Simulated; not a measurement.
# Electron–phonon scattering in Pd(111) film of 5 layers

The plan: relax Pd(111) film of 5 layers, check its phonons, and, if the lattice is stable, compute its Eliashberg function and ρ(T).

Program: an electronic-structure code. Level of theory: DFT PBEsol, scalar-relativistic, plane waves, PAW. Results are calculated unless marked as measured.

### Step 1. Starting point

The cell holds 5 atoms: 5 Pd. Cell: a = 2.751 Å, b = 2.751 Å, c = 19.984 Å, α = 90.0°, β = 90.0°, γ = 120.0°. It derives from Pd. Vacuum lies along c.

### Step 2. Relaxation

Lattice constant and positions set the bands and the force constants, so the cell is relaxed first.

File input.yaml:

```yaml
crystal:
  lattice:
    - [2.75065, 0.0, 0.0]
    - [-1.37532, 2.38213, 0.0]
    - [0.0, 0.0, 19.98357]
  atoms:
    - { symbol: Pd, position: [0.0, 0.0, 0.2752261] }
    - { symbol: Pd, position: [0.33333333, 0.66666667, 0.38761305] }
    - { symbol: Pd, position: [0.66666667, 0.33333333, 0.5] }
    - { symbol: Pd, position: [0.0, 0.0, 0.61238695] }
    - { symbol: Pd, position: [0.33333333, 0.66666667, 0.7247739] }
  periodic: [true, true, false]
kpoints:
  mp_grid: { grid: [12, 12, 1] }
hamiltonian:
  xc: pbesol
scf:
  occupations: { method: gaussian, width: 0.1 }
output:
  forces: true
  stress: true
  eigenvalues: true
relax:
  adjacent_minimum: "off"
  f_tol: 0.005
  max_steps: 80
  cell: { stress_2d_tol: 0.02 }
```

Run with:

```
$ dft run input.yaml --threads 4 --pin off --max-ram 16384MiB --backend cpu --events-out ev --progress --plain --runs-dir out
```

Numbers of over 12 decimals in the logs are rounded to 6 here.

The log of the run:

```text
Warning: crystal.periodic: the lattice vector that does not repeat stood 0.000° off the slab's normal, 19.984 Å along it as the deck builds it. The run solves the slab on a vector along the normal, 41.767 Å long, with every atom where it was (on the deck's vector they left 11.00 Å outside them, and the widest stretch free of ions among them is 2.25 Å). A fractional position that the run reports is one of the run's ce [...]
crystal.periodic: the lattice vector that does not repeat stood 0.000° off the slab's normal, 19.984 Å along it as the deck builds it. The run solves the slab on a vector along the normal, 41.767 Å long, with every atom where it was (on the deck's vector they left 11.00 Å outside them, and the widest stretch free of ions among them is 2.25 Å). A fractional position that the run reports is one of the run's cell, which [...]
Engine: dft, aarch64-unknown-linux-gnu
Pseudopotentials: kind: paw
Pseudopotential: Pd, paw, valence charge 18, recommended cutoff 420 eV (normal), Pd.paw
Functional definition: PBEsol
  exchange = pbesol_x
  correlation = pbesol_c
Crystal: 5 atoms, lattice volume = 273.675 Å³
Basis set: ecut = 420 eV, 5353 PW (Γ), exchange–correlation on 40×40×576 points (8 copies of the dense FFT grid, shifted against one another)
Bands: 54, of which v1, the nominal top of the filled ones, is band 45 counted from 1 (44 counted from 0)
Symmetry: 12 space group operations
Space group: P-3m1 (ITA 164), of the structure as read, at distance tolerance 6.5e-5 Å
k-points: 19 of 144
Non-local potential: Pd, projectors of the file, l = 0: 2, l = 1: 2, l = 2: 2, l = 3: 1
PAW form: soft (Blöchl's): semilocal exchange-correlation on the pseudo side does not see the compensation charge
PAW frozen core: Pd, regenerated for the run's functional, and the local potential with it (the file was generated under x = pbe(κ = 0.804, μ = 0.219515), c = pbe(β = 0.066725))
PAW one-centre angular grid: Pd, 590 points (default); XC on 64 Gauss nodes
Initial density: superposition of atomic densities (neutral atoms: chi_scale 0, normalization atom), corrected by the library's trained network
Initial wavefunctions: pseudopotential atomic-orbital guess
Functional: x = pbesol(κ = 0.804, μ = 0.123457), c = pbesol(β = 0.046)
SCF iter   1: F=—  HF=-34531.939352 eV  |F-HF|=—  |Δ(HF+E_count)|=         —  Δρ=1.28e-2  dr2=3.17e0  ethr=1.77e-3  ⟨swp⟩=21.3  Hψ=8749  notcnv=0  defer=14
preconditioner: auto → LDOS  [metal: Δε(μ)=0.031 eV  Ē_g=7.118 eV  σ=0.100 eV  W_gap=0.17  n_scr=30 (ndim 8)  ℏωp=15.9 eV  f_vac=0.699  D(μ)=13.25/eV (n_scr^D=140)  β→1.0]
SCF iter   2: F=—  HF=-34531.912838 eV  |F-HF|=—  |Δ(HF+E_count)|=   2.65e-2  Δρ=1.05e-2  dr2=7.17e-1  ethr=1.77e-3  ⟨swp⟩=3.5  Hψ=1819  notcnv=0  defer=55
SCF iter   3: F=—  HF=-34531.865331 eV  |F-HF|=—  |Δ(HF+E_count)|=   4.75e-2  Δρ=4.57e-3  dr2=3.75e-1  ethr=7.96e-4  ⟨swp⟩=3.4  Hψ=1849  notcnv=0  defer=55
SCF iter   4: F=—  HF=-34531.862143 eV  |F-HF|=—  |Δ(HF+E_count)|=   3.19e-3  Δρ=1.01e-3  dr2=8.30e-3  ethr=4.16e-4  ⟨swp⟩=2.1  Hψ=1309  notcnv=0  defer=55
SCF iter   5: F=—  HF=-34531.864500 eV  |F-HF|=—  |Δ(HF+E_count)|=   2.36e-3  Δρ=4.51e-4  dr2=2.60e-4  ethr=9.22e-6  ⟨swp⟩=3.1  Hψ=2016  notcnv=0  defer=56
SCF iter   6: F=—  HF=-34531.865196 eV  |F-HF|=—  |Δ(HF+E_count)|=   6.96e-4  Δρ=3.27e-4  dr2=2.35e-4  ethr=2.89e-7  ⟨swp⟩=3.3  Hψ=2446  notcnv=0  defer=56
SCF iter   7: F=—  HF=-34531.865145 eV  |F-HF|=—  |Δ(HF+E_count)|=   5.13e-5  Δρ=1.30e-4  dr2=5.02e-5  ethr=2.61e-7  ⟨swp⟩=2.8  Hψ=1762  notcnv=0  defer=56
SCF iter   8: F=—  HF=-34531.865390 eV  |F-HF|=—  |Δ(HF+E_count)|=   2.45e-4  Δρ=5.66e-5  dr2=2.10e-5  ethr=5.58e-8  ⟨swp⟩=3.5  Hψ=2505  notcnv=0  defer=56
SCF iter   9: F=—  HF=-34531.865389 eV  |F-HF|=—  |Δ(HF+E_count)|=   1.21e-6  Δρ=3.52e-5  dr2=6.18e-6  ethr=2.33e-8  ⟨swp⟩=2.8  Hψ=1691  notcnv=0  defer=56
SCF iter  10: F=—  HF=-34531.865388 eV  |F-HF|=—  |Δ(HF+E_count)|=   2.67e-7  Δρ=2.16e-5  dr2=1.42e-6  ethr=6.86e-9  ⟨swp⟩=3.1  Hψ=2215  notcnv=0  defer=56
SCF iter  11: F=—  HF=-34531.865389 eV  |F-HF|=—  |Δ(HF+E_count)|=   8.47e-7  Δρ=6.66e-6  dr2=2.86e-7  ethr=1.58e-9  ⟨swp⟩=3.8  Hψ=2420  notcnv=0  defer=56
SCF iter  12: F=-34531.865389 eV  HF=-34531.865389 eV  |F-HF|=1.48e-7  |Δ(HF+E_count)|=   1.03e-7  Δρ=3.27e-6  dr2=4.83e-8  ethr=1.11e-10  ⟨swp⟩=22.9  Hψ=6381  notcnv=0
SCF 1 converged in 12 iterations: F = -34531.865389 eV  dr2 = 4.83e-8
  greatest PAW one-centre occupation: 0.999 electrons in one spin orbital (limit 2), on the Pd atom at site 4 (counted from 0), in its partial waves of l = 0
relax step   1: F+E_penalty+E_count = -34531.86538931 eV  Δ(F+E_penalty+E_count) = +0.000e0 eV  max|allowed force component| = 8.018e-2 eV/Å  Δτ_max = 0.0000 Å  P = -8.188 N/m  Ω = 273.675 Å³  fix = [c, alpha, beta]  reactions: c -0.000 N/m  (12 SCF iters, dr2 threshold 1.00e-7 eV, accepted)
Crystal: 5 atoms, lattice volume = 261.611 Å³
Basis set: ecut = 420 eV, 5197 PW (Γ), exchange–correlation on 40×40×576 points (8 copies of the dense FFT grid, shifted against one another)
Initial density: handed on by an earlier stage of this run
Initial wavefunctions: those handed on with the density
iter 1 solved again at ethr=1.31e-4 eV; its pass at ethr=3.10e-3 eV (dr2=1.18e-1 eV) is discarded
SCF iter   1: F=—  HF=-34531.920215 eV  |F-HF|=—  |Δ(HF+E_count)|=         —  Δρ=5.06e-3  dr2=1.16e-1  ethr=1.31e-4  ⟨swp⟩=2.9  Hψ=6924  notcnv=0
preconditioner: auto → LDOS  [metal: Δε(μ)=0.014 eV  Ē_g=7.560 eV  σ=0.100 eV  W_gap=0.08  n_scr=30 (ndim 8)  ℏωp=16.2 eV  f_vac=0.700  D(μ)=11.98/eV (n_scr^D=116)  β→1.0]
SCF iter   2: F=—  HF=-34531.916010 eV  |F-HF|=—  |Δ(HF+E_count)|=   4.20e-3  Δρ=4.62e-3  dr2=4.74e-2  ethr=1.29e-4  ⟨swp⟩=2.9  Hψ=2034  notcnv=0
SCF iter   3: F=—  HF=-34531.906628 eV  |F-HF|=—  |Δ(HF+E_count)|=   9.38e-3  Δρ=6.51e-4  dr2=6.35e-3  ethr=5.27e-5  ⟨swp⟩=2.9  Hψ=2081  notcnv=0
SCF iter   4: F=—  HF=-34531.906421 eV  |F-HF|=—  |Δ(HF+E_count)|=   2.07e-4  Δρ=4.04e-4  dr2=1.80e-3  ethr=7.05e-6  ⟨swp⟩=3.1  Hψ=2039  notcnv=0
SCF iter   5: F=—  HF=-34531.906374 eV  |F-HF|=—  |Δ(HF+E_count)|=   4.66e-5  Δρ=1.71e-4  dr2=4.26e-4  ethr=2.00e-6  ⟨swp⟩=2.2  Hψ=1452  notcnv=0
SCF iter   6: F=—  HF=-34531.906640 eV  |F-HF|=—  |Δ(HF+E_count)|=   2.65e-4  Δρ=6.67e-5  dr2=1.41e-5  ethr=4.73e-7  ⟨swp⟩=2.1  Hψ=1520  notcnv=0
SCF iter   7: F=—  HF=-34531.906641 eV  |F-HF|=—  |Δ(HF+E_count)|=   9.34e-7  Δρ=2.86e-5  dr2=2.55e-6  ethr=1.56e-8  ⟨swp⟩=3.7  Hψ=2326  notcnv=0
[...]
SCF iter  11: F=-34531.926299 eV  HF=-34531.926299 eV  |F-HF|=3.54e-9  |Δ(HF+E_count)|=   1.03e-8  Δρ=1.00e-6  dr2=9.43e-9  ethr=3.06e-11  ⟨swp⟩=4.4  Hψ=3241  notcnv=0
SCF 3 converged in 11 iterations: F = -34531.926299 eV  dr2 = 9.43e-9
relax step   3: F+E_penalty+E_count = -34531.92629949 eV  Δ(F+E_penalty+E_count) = -1.966e-2 eV  max|allowed force component| = 2.047e-2 eV/Å  Δτ_max = 0.0446 Å  P = -0.468 N/m  Ω = 264.522 Å³  energy of the carried Pulay correction = +7.106e-4 eV  fix = [c, alpha, beta]  reactions: c -0.000 N/m  (11 SCF iters, dr2 threshold 5.00e-7 eV, accepted)
[...]
relax step   4: F+E_penalty+E_count = -34531.92731300 eV  Δ(F+E_penalty+E_count) = -1.014e-3 eV  max|allowed force component| = 7.177e-3 eV/Å  Δτ_max = 0.0158 Å  P = -0.082 N/m  Ω = 263.690 Å³  energy of the carried Pulay correction = +7.765e-4 eV  fix = [c, alpha, beta]  reactions: c -0.000 N/m  (11 SCF iters, dr2 threshold 1.52e-7 eV, accepted)
[...]
relax step   5: F+E_penalty+E_count = -34531.92736496 eV  Δ(F+E_penalty+E_count) = -5.195e-5 eV  max|allowed force component| = 3.373e-4 eV/Å  Δτ_max = 0.0034 Å  P = -0.003 N/m  Ω = 263.515 Å³  energy of the carried Pulay correction = +7.903e-4 eV  fix = [c, alpha, beta]  reactions: c -0.000 N/m  (11 SCF iters, dr2 threshold 4.70e-9 eV, accepted)
[...]
relax step   6: F+E_penalty+E_count = -34531.92634304 eV  Δ(F+E_penalty+E_count) = +1.022e-3 eV  max|allowed force component| = 3.415e-4 eV/Å  Δτ_max = 0.0000 Å  P = +0.030 N/m  Ω = 263.515 Å³  fix = [c, alpha, beta]  reactions: c +0.000 N/m  stress off target by 3.02e-2 N/m on what of the cell is left free  SCF on the basis re-selected at this cell (its energy is not comparable with the rows above)  (10 SCF iters)
[...]
relax step   7: F+E_penalty+E_count = -34531.92634110 eV  Δ(F+E_penalty+E_count) = +1.947e-6 eV  max|allowed force component| = 1.127e-4 eV/Å  Δτ_max = 0.0001 Å  P = +0.001 N/m  Ω = 263.545 Å³  energy of the carried Pulay correction = -2.593e-6 eV  fix = [c, alpha, beta]  reactions: c +0.000 N/m  (10 SCF iters, dr2 threshold 6.31e-10 eV, accepted)
iter 1 solved again at ethr=3.12e-7 eV; its pass at ethr=3.10e-3 eV (dr2=2.81e-4 eV) is discarded
SCF iter   1: F=—  HF=-34531.925987 eV  |F-HF|=—  |Δ(HF+E_count)|=         —  Δρ=9.77e-6  dr2=9.50e-8  ethr=3.12e-7  ⟨swp⟩=6.3  Hψ=13466  notcnv=0
eigensolver tolerance schedule: the retry pair's looser diagonalisation over-reported the residual by 2953.15 of it (diagonalisation noise at 0.42 of the residual, at the tolerance the schedule requests for it); recorded, not acted on — ethr = c·dr2/N_el stays at c = 1.0e-1
preconditioner: auto → LDOS  [metal: Δε(μ)=0.018 eV  Ē_g=7.495 eV  σ=0.100 eV  W_gap=0.10  n_scr=30 (ndim 8)  ℏωp=16.2 eV  f_vac=0.696  D(μ)=13.01/eV (n_scr^D=140)  β→1.0]
SCF iter   2: F=—  HF=-34531.926343 eV  |F-HF|=—  |Δ(HF+E_count)|=   3.56e-4  Δρ=6.06e-6  dr2=8.75e-8  ethr=1.06e-10  ⟨swp⟩=6.5  Hψ=4403  notcnv=0
SCF iter   3: F=—  HF=-34531.926337 eV  |F-HF|=—  |Δ(HF+E_count)|=   6.00e-6  Δρ=2.10e-6  dr2=8.11e-9  ethr=9.72e-11  ⟨swp⟩=3.3  Hψ=1943  notcnv=0
SCF iter   4: F=—  HF=-34531.926341 eV  |F-HF|=—  |Δ(HF+E_count)|=   4.56e-6  Δρ=9.42e-7  dr2=4.61e-9  ethr=9.01e-12  ⟨swp⟩=2.9  Hψ=2010  notcnv=0
SCF iter   5: F=—  HF=-34531.926343 eV  |F-HF|=—  |Δ(HF+E_count)|=   1.13e-6  Δρ=6.67e-7  dr2=2.82e-9  ethr=5.12e-12  ⟨swp⟩=1.9  Hψ=1348  notcnv=0
SCF iter   6: F=—  HF=-34531.926343 eV  |F-HF|=—  |Δ(HF+E_count)|=   2.83e-8  Δρ=4.75e-7  dr2=1.26e-9  ethr=3.13e-12  ⟨swp⟩=1.2  Hψ=1115  notcnv=0
SCF iter   7: F=—  HF=-34531.926343 eV  |F-HF|=—  |Δ(HF+E_count)|=   2.49e-7  Δρ=8.76e-8  dr2=8.97e-11  ethr=1.40e-12  ⟨swp⟩=2.1  Hψ=1474  notcnv=0
SCF iter   8: F=—  HF=-34531.926343 eV  |F-HF|=—  |Δ(HF+E_count)|=   1.65e-8  Δρ=4.72e-8  dr2=1.29e-11  ethr=1.00e-12  ⟨swp⟩=1.6  Hψ=1277  notcnv=0
SCF iter   9: F=-34531.926343 eV  HF=-34531.926343 eV  |F-HF|=8.15e-10  |Δ(HF+E_count)|=   2.20e-8  Δρ=1.54e-8  dr2=6.41e-13  ethr=1.00e-12  ⟨swp⟩=15.4  Hψ=8046  notcnv=0
SCF 8 converged in 9 iterations: F = -34531.926343 eV  dr2 = 6.41e-13
relax step   8: F+E_penalty+E_count = -34531.92634289 eV  Δ(F+E_penalty+E_count) = -1.791e-6 eV  max|allowed force component| = 1.149e-4 eV/Å  Δτ_max = 0.0000 Å  P = +0.001 N/m  Ω = 263.545 Å³  fix = [c, alpha, beta]  reactions: c +0.000 N/m  stress off target by 1.04e-3 N/m on what of the cell is left free  SCF on the basis re-selected at this cell (its energy is not comparable with the rows above)  (9 SCF iters)
basis re-selected at this cell: Δ(F+E_penalty+E_count) = -1.791e-6 eV, ΔP = +0.000 N/m vs the last step (what re-selecting the basis moved, of the pressure what is left beyond the Pulay correction that the steps carried, after the strain that the cell walked since its last selection, with what the two solves' SCF thresholds leave and, on support functions, any second-order correction that the steps lacked; it is no m [...]
SCF converged after 9 iterations
Free energy (F): -34531.926343 eV
Harris-Foulkes:  -34531.926343 eV  (|F-HF|=8.15e-10)
Internal energy: -34531.861271 eV  (E = F + TS)
E sigma→0 (E₀):  -34531.893807 eV
Entropy (-TS):   -0.065072 eV (-13.014 meV/atom)
Fermi energy:    -5.443128 eV
--- Per-component energies (eV) ---
  E_band       = -2948.321060
  E_kinetic    = 2568.660949
  E_local      = -789197.767105  (includes V_loc(G=0)·N_el)
  E_nonlocal   = 1096.822737
  E_hartree    = 392643.769921
  E_xc         = -837.588413
  E_vxc        = -1054.706424  (∫ρ·V_xc dr)
  E_paw        = -18424.637074  (= ΣΔE_a)
  E_vpaw       = -1648.872155  (= ΣTr[D̂ρ^β])
  E_aug_tail   = 0.001167  (compensation charges beyond the density's cutoff)
  E_ewald      = 377617.363928
  E_core_change = 1.512620  (= ΣΔE_core)
  E_smearing   = -0.065072  (= −TS)
  E_closure    = -0.000000  (closes the sum)
  Σ components = -34531.926343   (vs F -34531.926343, Δ=0.00e0)
--- Forces (eV/Å), atoms counted from 1 ---
  atom   1  Pd     0.00000000    -0.00000000    -0.00011492
  atom   2  Pd     0.00000000    -0.00000000     0.00010047
  atom   3  Pd    -0.00000000     0.00000000     0.00000000
  atom   4  Pd    -0.00000000     0.00000000    -0.00010047
  atom   5  Pd    -0.00000000     0.00000000     0.00011492
  max |Σ_I F_I| component: 2.31e-18 eV/Å
--- 2D stress c σ (N/m, compression-positive) ---
        0.001035       0.000000      -0.000000
        0.000000       0.001035       0.000000
       -0.000000       0.000000       0.000000
  P = ½ c Tr σ = 0.0010 N/m
--- Band table (eV; the first three rows and the last of 19) ---
  k-point 0: bands = [... 41 lower, -6.5241, -6.5241, -6.1561, -6.1561, -5.7107, -5.7107, -5.5013, -5.5013, ... 5 higher]
  k-point 1: bands = [... 41 lower, -6.5221, -6.4884, -6.2514, -6.1617, -6.1130, -5.7121, -5.4932, -5.4887, ... 5 higher]
  k-point 2: bands = [... 41 lower, -6.9383, -6.6594, -6.5576, -6.1827, -5.9427, -5.7221, -5.4750, -4.7154, ... 5 higher]
  k-point 18: bands = [... 41 lower, -5.9086, -5.7236, -5.6547, -5.6547, 1.0508, 1.0508, 1.2211, 1.5783, ... 5 higher]
  ° read free of the cell's end (the report's vacuum.weakly_bound_levels)
--- Relaxed structure (6 steps of the walk, 6 accepted, 2 SCFs on fresh bases) ---
  F+E_penalty+E_count = -34531.92634289 eV   max|allowed force component| = 1.149e-4 eV/Å   (the final SCF, on the basis selected at the relaxed cell)
  cell:  # Å, volume = 263.5448 Å³
    - [2.699259, -2.8328190724660197e-6, 0]
    - [-1.349627, 2.337628, 0]
    - [0, 0, 41.767139859292]
  atoms:
    - { symbol: Pd, position: [-1.6283271575343518e-17, -3.793262136222523e-17, 0.130698] }
    - { symbol: Pd, position: [0.333333, 0.666667, 0.185068] }
    - { symbol: Pd, position: [0.666667, 0.333333, 0.239226] }
    - { symbol: Pd, position: [-1.62832706420276e-17, -3.7932619495593374e-17, 0.293384] }
    - { symbol: Pd, position: [0.333333, 0.666667, 0.347754] }
```

The job ended after 37 s (4 threads of Arm Neoverse V2, shared host; peak memory 0.76 GiB; 2.4 min of CPU time).

Relaxation path:

```tsv
step	energy less that of the first step (eV)	largest force component (eV/Å)	volume (Å³)
1	0.0000	0.0802	273.68
2	-0.0413	0.1967	261.61
3	-0.0609	0.0205	264.52
4	-0.0619	0.0072	263.69
5	-0.0620	0.0003	263.52
6*	-0.0610	0.0003	263.52
7	-0.0610	0.0001	263.54
8*	-0.0610	0.0001	263.54
```

Relaxation steps marked * repeat the geometry before them on a plane-wave basis chosen anew for their cell, so energy and pressure can jump there.

The run keeps the 12 symmetry operations that it works with, so distortions that break them were not tested.

```tsv
cell as run	before	after	change
a (Å)	2.751	2.699	-1.9 %
b (Å)	2.751	2.699	-1.9 %
```

The atoms that moved most (Å, along periodic axes as changes of fractional coordinates times the final cell, across vacuum about the mean position):

```tsv
atom	dx	dy	dz	length
Pd5	0.000	0.000	0.041	0.041
Pd1	0.000	0.000	-0.041	0.041
Pd2	0.000	0.000	-0.016	0.016
Pd4	0.000	0.000	0.016	0.016
```

The relaxed structure:

```xyz
5
Lattice="2.6993 0.0000 0.0000 -1.3496 2.3376 0.0000 0.0000 0.0000 41.7671" Properties=species:S:1:pos:R:3
Pd    0.0000    0.0000    5.4589
Pd    0.0000    1.5584    7.7298
Pd    1.3496    0.7792    9.9918
Pd    0.0000    0.0000   12.2538
Pd    0.0000    1.5584   14.5247
```

This step gave:

```
metallic on mesh  : yes
gap on the k-mesh : 0 eV
```

The relaxation ends with a largest force component of 1.2e-4 eV/Å.

(Part 1 of 3 ends here.)

[Logs are printed without paths, hosts, clocks, repeated set-up lines and the standing remarks that a program may print on its own settings, such as how far it seeks lower states.]

[Hosts, paths, dates, database ids (printed as entryN), source tags and the programs' standing remarks are cut or masked in the printed files.]
